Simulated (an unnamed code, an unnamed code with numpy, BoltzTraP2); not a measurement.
# Ba2TeSe (invented, CuAu-ordered zincblende type): deformation potentials from strained cells, part 2 of 2

What does a small strain do to the gap and valleys of Ba2TeSe (invented, CuAu-ordered zincblende type)? The cell was relaxed beforehand at this level; its volume lies 9.7 % under that of the starting entry.

unnamed code; DFT PBE, scalar-relativistic, plane waves, PAW.

So far. Step 5 (Strained cell: uniform, -0.5 %): The pressure is 0.32 GPa.

## (8) Strained cell: along z, +0.5 % (continued)

From the run's Fermi level; bands 1 to 26 are filled. Levels at the listed points:

| k1 | k2 | k3 | band 24 (eV) | band 25 (eV) | band 26 (eV) | band 27 (eV) | band 28 (eV) | band 29 (eV) |
| --- | --- | --- | --- | --- | --- | --- | --- | --- |
| 0 | 0 | 0 | -1.744 | -1.179 | -1.179 | 1.179 | 1.867 | 2.837 |
| 0.5 | 0.5 | 0.5 | -1.634 | -1.294 | -1.235 | 1.699 | 1.933 | 2.63 |
| 0 | 0 | 0 | -1.744 | -1.179 | -1.179 | 1.179 | 1.867 | 2.837 |

## (9) Strained cell: along z, -0.5 %

The opposite sign, so that central differences cancel the even orders.

The cell differs from the one that the last finished run ended in (c 7.599 → 7.523 Å).

Contents of input.yaml:

```yaml
crystal:
  lattice:
    - [5.3522940511, 0.0, 0.0]
    - [0.0, 5.3522940511, 0.0]
    - [0.0, 0.0, 7.523094568]
  atoms:
    - { symbol: Se, position: [0.0, 0.0, 0.0] }
    - { symbol: Te, position: [0.5, 0.5, 0.5] }
    - { symbol: Ba, position: [0.0, 0.5, 0.2295027462] }
    - { symbol: Ba, position: [0.5, 0.0, 0.7704972538] }
kpoints:
  mp_grid: { grid: [4, 4, 4] }
hamiltonian:
  xc: pbe
scf:
  occupations: { method: gaussian, width: 0.01 }
  n_extra_bands: 8
output:
  forces: true
  stress: true
  eigenvalues: true
  eigenstates: { kpoints: [[0.0, 0.0, 0.0], [0.5, 0.5, 0.5], [0.0, 0.0, 0.0]] }
  write_potential: true
  volumetric_format: npy
relax:
  adjacent_minimum: "off"
  f_tol: 0.002
  max_steps: 30
```

Run with:

```
dft run input.yaml --threads 2 --pin off --max-ram 5120MiB --backend cpu --events-out ev --progress --plain --runs-dir out
```

Numbers of over 12 decimals in the logs are rounded to 6 here.

The log of the run:

```text
[...]
Crystal: 4 atoms, lattice volume = 215.514 Å³
Basis set: ecut = 420 eV, 4185 PW (Γ), exchange–correlation on 72×72×108 points (8 copies of the dense FFT grid, shifted against one another)
Bands: 34, of which v1, the nominal top of the filled ones, is band 26 counted from 1 (25 counted from 0)
Symmetry: 8 space group operations
[...]
k-point 17: bands = [... 22 lower, 2.8589, 2.8589, 3.2182, 3.2750, 6.1974, 6.4335, 7.1317, 7.1317, ... 4 higher]
--- Relaxed structure (3 steps of the walk, 3 accepted, 0 SCFs on fresh bases) ---
  F+E_penalty+E_count = -24354.85853780 eV   max|allowed force component| = 6.037e-5 eV/Å
  atoms:
    - { symbol: Se, position: [0, 0.0, 0] }
    - { symbol: Te, position: [0.500000, 0.500000, 0.5] }
    - { symbol: Ba, position: [0, 0.500000, 0.229320] }
    - { symbol: Ba, position: [0.500000, 0.0, 0.770680] }
[key lines of the parts left out:]
SCF converged after 5 iterations
Free energy (F): -24354.858538 eV
Fermi energy:    4.505512 eV
P = ⅓ Tr σ = 0.1029 GPa (1.029 kbar)
```

It took 19 s on 2 threads of Intel Xeon Platinum 8488C (Sapphire Rapids), shared host; peak memory 0.55 GiB.

From the run's Fermi level; bands 1 to 26 are filled. Levels at the listed points:

```
 k1   k2   k3  band 24 (eV)  band 25 (eV)  band 26 (eV)  band 27 (eV)  band 28 (eV)  band 29 (eV)
  0    0    0        -1.755         -1.19         -1.19          1.19         1.875         2.855
0.5  0.5  0.5        -1.647        -1.287         -1.23         1.692         1.928         2.626
  0    0    0        -1.755         -1.19         -1.19          1.19         1.875         2.855
```

## (10) Deformation potentials

Levels of different cells share no zero. Differences between bands need none; single edges are taken against the potential at the nuclei and a deep semicore band.

This step: DFT PBE, scalar-relativistic, plane waves, PAW (unnamed code with numpy post-processing).

This step gave:

```yaml
modulus_for_uniform_scaling_voigt: 20.9 GPa
conduction_volume_potential: -1.41 eV, from the deepest semicore band
valence_volume_potential: -0.323 eV, from the deepest semicore band
longitudinal_constants: 26.4, 26.4, 22 GPa, along x, y and z of the run's Cartesian frame, ions relaxed
effective_acoustic_potentials: 1.39, 1.19 eV, electrons and holes, as the scattering model takes them: the volume part, with a shear part where a uniaxial potential or b and d were obtained; below cubic symmetry the r.m.s. over the strain directions that were run, each counted once
bulk_modulus: 20.9 GPa
volume_deformation_potential_of_the_gap: -1.087 eV, dE_gap/dlnV
pressure_coefficient_of_the_gap: 58.1 meV/GPa
```

Central differences at +-0.005; hydro per unit volume strain; mean over a degenerate set; potential at the nuclei: smooth potential under a Gaussian of 0.2 Å, mean over atoms; neither reference gives absolute potentials. Deformation, by row:

| strain | band | point | kx (Å⁻¹) | ky (Å⁻¹) | kz (Å⁻¹) | dE/d(strain), from the electrostatic potential at the nuclei (eV) | the same from the deepest semicore band (eV) | lowest branch less the mean (eV) | highest branch less the mean (eV) |
| --- | --- | --- | --- | --- | --- | --- | --- | --- | --- |
| hydro | conduction | Γ | 0 | 0 | 0 | 0.44 | -1.41 | - | - |
| hydro | conduction | A | -0.587 | -0.587 | -0.416 | 1.573 | -0.276 | - | - |
| hydro | valence | Γ | 0 | 0 | 0 | 1.527 | -0.323 | 0 | 0 |
| xx | conduction | Γ | 0 | 0 | 0 | 0.623 | -1.39 | - | - |
| xx | conduction | A | -0.587 | -0.587 | -0.416 | 1.382 | -0.631 | - | - |
| xx | valence | Γ | 0 | 0 | 0 | 1.029 | -0.984 | -1.032 | 1.032 |
| zz | conduction | Γ | 0 | 0 | 0 | 0.158 | -1.392 | - | - |
| zz | conduction | A | -0.587 | -0.587 | -0.416 | 2.027 | 0.476 | - | - |
| zz | valence | Γ | 0 | 0 | 0 | 2.456 | 0.906 | 0 | 0 |

One per cent more volume, by uniform scaling, moves the gap of 2.37 eV by -11 meV.

## (11) What came out

```json
{
 "modulus for uniform scaling (Voigt)": "20.9 GPa",
 "conduction volume potential": "-1.41 eV, from the deepest semicore band",
 "valence volume potential": "-0.323 eV, from the deepest semicore band",
 "longitudinal constants": "26.4, 26.4, 22 GPa, along x, y and z of the run's Cartesian frame, ions relaxed",
 "effective acoustic potentials": "1.39, 1.19 eV, electrons and holes, as the scattering model takes them: the volume part, with a shear part where a uniaxial potential or b and d were obtained; below cubic symmetry the r.m.s. over the strain directions that were run, each counted once",
 "bulk modulus": "20.9 GPa",
 "volume deformation potential of the gap": "-1.087 eV, dE_gap/dlnV",
 "pressure coefficient of the gap": "58.1 meV/GPa"
}
```

The gap changes by -1.09 eV per unit of uniform volume strain, and by 58 meV per GPa of hydrostatic pressure. Uniform shrinking of the cell opens the gap. Pressure strains the axes unevenly, so the pressure coefficient follows from the strain along each axis and is not the volume potential over the bulk modulus. Differences between bands need no reference. Shifts of a single edge depend on the reference, and neither one used here is absolute. Spin–orbit coupling is left out, which can shift and split bands of the heavier elements. The structure was built on a prototype and is not known to exist; its stability against other structures was not tested. Below cubic symmetry pressure strains the axes unequally, so the pressure coefficient is built from the potentials along the axes and differs from −a/B.

[Launcher and loader lines and one remark on files are left out of these logs.]

[Logs are printed without paths, hosts, clocks, repeated set-up lines and the standing remarks that a program may print on its own settings, such as how far it seeks lower states.]

[Hosts, paths, dates, database ids (printed as entryN), source tags and the programs' standing remarks are cut or masked in the printed files.]
